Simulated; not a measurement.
## SnC (honeycomb monolayer): the gap up the ladder of methods

Wanted: a ladder of band gaps for SnC (honeycomb monolayer), cheapest first.

Method: density functionals, hybrids and G0W0, plane waves, PAW.

Report form: the programs' logs are mostly left out.

## 1. Set-up

The cell holds 2 atoms: 1 Sn and 1 C. Cell: a = 3.556 Å, b = 3.556 Å, c = 23.200 Å, α = 90.0°, β = 90.0°, γ = 120.0°. Vacuum lies along c.

The structure was relaxed with PBEsol-D3(BJ). The runs that relaxed it are not among those shown. The Coulomb interaction is cut off across the vacuum.

## 2. PBEsol on the 6×6×1 mesh

Levels along a band path, at the cheap level, show where the edges lie and whether the meshes to come will hold them.

This step: DFT, PBEsol, plane waves, PAW; PAW set soft_1.

Input file input.yaml:

```yaml
crystal:
  lattice:
    - [3.5557480659, 0.0, 0.0]
    - [-1.7778740329, 3.0793681545, 0.0]
    - [0.0, 0.0, 23.2]
  atoms:
    - { symbol: Sn, position: [0.3333333333, 0.6666666667, 0.5] }
    - { symbol: C, position: [0.6666666667, 0.3333333333, 0.5] }
  periodic: [true, true, false]
kpoints:
  mp_grid: { grid: [6, 6, 1] }
  band_path:
    path:
      - [0, 0, 0]
      - [0.5, 0, 0]
      - [0.3333333333333, 0.3333333333333, 0]
      - [0, 0, 0]
    npoints: 10
hamiltonian:
  xc: pbesol
  pseudopotentials: { kind: paw, paw: { folder: soft_1 }, xc_functional: pbe }
scf:
  occupations: { method: fermi_dirac, width: 0.02 }
  n_extra_bands: 4
output:
  eigenvalues: true
  write_density: true
  write_potential: true
  elf: true
  volumetric_format: npy
```

On the command line:

```bash
> dft run input.yaml --threads 8 --pin off --max-ram 17510MiB --backend cpu --events-out ev --progress --plain --runs-dir out
```

Wall time 1.1 s (8 threads of AMD EPYC 7B13 (Zen 3), shared host); peak memory 0.54 GiB.

This step gave:

```yaml
filled_bands: 9
gap: 1.161 eV
valence_top_at: K
conduction_bottom_at: Γ
least_direct_gap: 1.766 eV
cell_height: 23.2 Å
thickness_between_outer_atoms: 0 Å
ionisation_potential_top_face: 4.614 eV
electron_affinity_top_face: 3.454 eV
```

The gap is indirect, with the least direct gap 0.61 eV higher.

## 3. PBEsol+SOC on the 6×6×1 mesh

Spin-orbit coupling can split or shift the edges; a non-collinear run measures by how much.

This step: DFT, PBEsol with spin-orbit coupling, plane waves, PAW; PAW set soft_1.

Input file input.yaml:

```yaml
crystal:
  lattice:
    - [3.5557480659, 0.0, 0.0]
    - [-1.7778740329, 3.0793681545, 0.0]
    - [0.0, 0.0, 23.2]
  atoms:
    - { symbol: Sn, position: [0.3333333333, 0.6666666667, 0.5] }
    - { symbol: C, position: [0.6666666667, 0.3333333333, 0.5] }
  periodic: [true, true, false]
kpoints:
  mp_grid: { grid: [6, 6, 1] }
  band_path:
    path: [[0.0, 0.0, 0.0], [0.5, 0.0, 0.0], [0.3333333333, 0.3333333333, 0.0]]
    npoints: 1
hamiltonian:
  xc: pbesol
  pseudopotentials: { kind: paw_fr, paw: { folder: soft_1 }, xc_functional: pbe }
scf:
  occupations: { method: fermi_dirac, width: 0.02 }
  n_extra_bands: 8
magnetization:
  noncollinear: true
  spin_orbit: true
output:
  eigenvalues: true
```

Elapsed: 2.7 s, on 8 threads; peak memory 1 GiB.

This step gave:

* gap: 1.159 eV
* valence top at: K
* conduction bottom at: Γ
* least direct gap: 1.715 eV
* cell height: 23.2 Å
* thickness between outer atoms: 0 Å
* ionisation potential (top face): 4.610 eV
* electron affinity (top face): 3.451 eV

The gap is that of PBEsol.

## 4. HSE06 on the 6×6×1 mesh

The screened hybrid is the usual rung above semilocal functionals: a quarter of exact exchange, cut off beyond a few ångström.

This step: DFT, HSE06, plane waves, PAW; PAW set soft_1.

input.yaml, the sections that differ from step 3:

```yaml
hamiltonian:
  xc: hse06
  pseudopotentials: { kind: paw, paw: { folder: soft_1 } }
scf:
  occupations: { method: fixed }
  n_extra_bands: 4
# crystal, kpoints, output: as in step 3
# magnetization: removed
```

Elapsed: 17 s, on 8 threads; peak memory 2.8 GiB.

Numbers from this step:

```
gap                             : 1.994 eV
valence top at                  : K
conduction bottom at            : Γ
least direct gap                : 2.661 eV
ionisation potential (top face) : 4.911 eV
electron affinity (top face)    : 2.917 eV
```

The gap stands +0.83 eV against PBEsol.

## 5. G0W0@PBEsol, 6×6×1 mesh, 374 empty bands, screening to 75 eV, PAW set soft_1 files

G0W0 replaces the xc potential by the self-energy, built once from these orbitals. Only a window of levels is corrected, while the sums run over the empty bands that the input names. This step takes PAW set soft_1 files.

This step: G0W0 on PBEsol, plane waves, PAW; PAW set soft_1.

Input file input.yaml:

```yaml
crystal:
  lattice:
    - [3.5557480659, 0.0, 0.0]
    - [-1.7778740329, 3.0793681545, 0.0]
    - [0.0, 0.0, 23.2]
  atoms:
    - { symbol: Sn, position: [0.3333333333, 0.6666666667, 0.5] }
    - { symbol: C, position: [0.6666666667, 0.3333333333, 0.5] }
  periodic: [true, true, false]
kpoints:
  mp_grid: { grid: [6, 6, 1] }
hamiltonian:
  xc: pbesol
  pseudopotentials: { kind: paw, paw: { folder: soft_1 }, xc_functional: pbe }
scf:
  occupations: { method: fixed }
  convergence: { dr2_threshold: 1.0e-10 }
gw:
  n_empty_bands: 374
  ecut_chi: 75.0
  qp_bands: [v2, c2]
  qp_kpoints: band_edges
  screening: { model: contour_deformation }
```

Run time: 51 s. Hardware: 8 threads; peak memory 4.6 GiB.

Numbers from this step:

```
bands summed                                 : 383
plane waves in the screening matrix          : 399
G0W0 gap on the mesh                         : 2.284 eV
k of the valence top                         : 0.3333, 0.3333, 0
k of the conduction bottom                   : 0, 0, 0
starting gap on the mesh                     : 1.161 eV
least direct G0W0 gap on the computed points : 2.860 eV
```

The gap on the mesh goes from 1.16 eV to 2.28 eV, a correction of +1.12 eV. Between the two edge states, bare exchange in place of the xc potential would open the gap by 5.91 eV, and correlation takes back 4.79 eV.

## 6. The ladder

Times are wall times on 8 threads of AMD EPYC 7B13 (Zen 3), shared host, good to a factor of about two. G0W0 rows are gaps on the mesh, lowered by the amount that the mesh misses the start's edges, a rough step that assumes the same correction there, and left as they are where G0W0 moved an edge. Each GW time includes its own self-consistent start, and the row with a band path holds that path's cost.

```tsv
level	mesh	empty bands, cutoff	gap (eV)	least direct gap (eV)	time
PBEsol	6×6×1	-	1.16	1.77	1.1 s
PBEsol+SOC	6×6×1	-	1.16	1.72	2.7 s
HSE06	6×6×1	-	1.99	2.66	17 s
G0W0@PBEsol	6×6×1	374, 75 eV	2.28	-	51 s
```

## 7. Results

```
PBEsol           : 1.16 eV
PBEsol+SOC       : 1.16 eV
HSE06            : 1.99 eV
G0W0@PBEsol      : 2.28 eV (383 bands)
how G0W0 is read : gap on the mesh, lowered by the amount that the mesh misses the start's edges, a rough step that assumes the same correction there
known limits     : not at the basis limit; coarse mesh for a sheet; no spin-orbit coupling
```

**Reading.** No functional comes within 0.25 eV of G0W0@PBEsol. Of the functionals, HSE06 lies nearest G0W0@PBEsol (−0.29 eV), at 0.34 times its time. Spin-orbit coupling changes the PBEsol gap by −0.002 eV; only rows marked SOC hold it. Bands and cutoff are finite, so the gap is not at the basis limit. The miss can reach some tenths of an eV and take either sign; the mesh is an error of its own. The mesh in the plane is coarse for a sheet; gap and any exciton binding can still move on denser ones.

[Paths, hosts, dates, memory and timing lines, banners, echoed tables and standing remarks are left out of the program output.]

[Logs are printed without paths, hosts, clocks, repeated set-up lines and the standing remarks that a program may print on its own settings, such as how far it seeks lower states.]

[Runs of the session that timed out or met a known fault of the program may be left out.]

[Cells called generated may have been cut or substituted from an entry of the Crystallography Open Database or the Materials Project.]

[Hosts, paths, dates, database ids (printed as entryN), source tags and the programs' standing remarks are cut or masked in the printed files.]
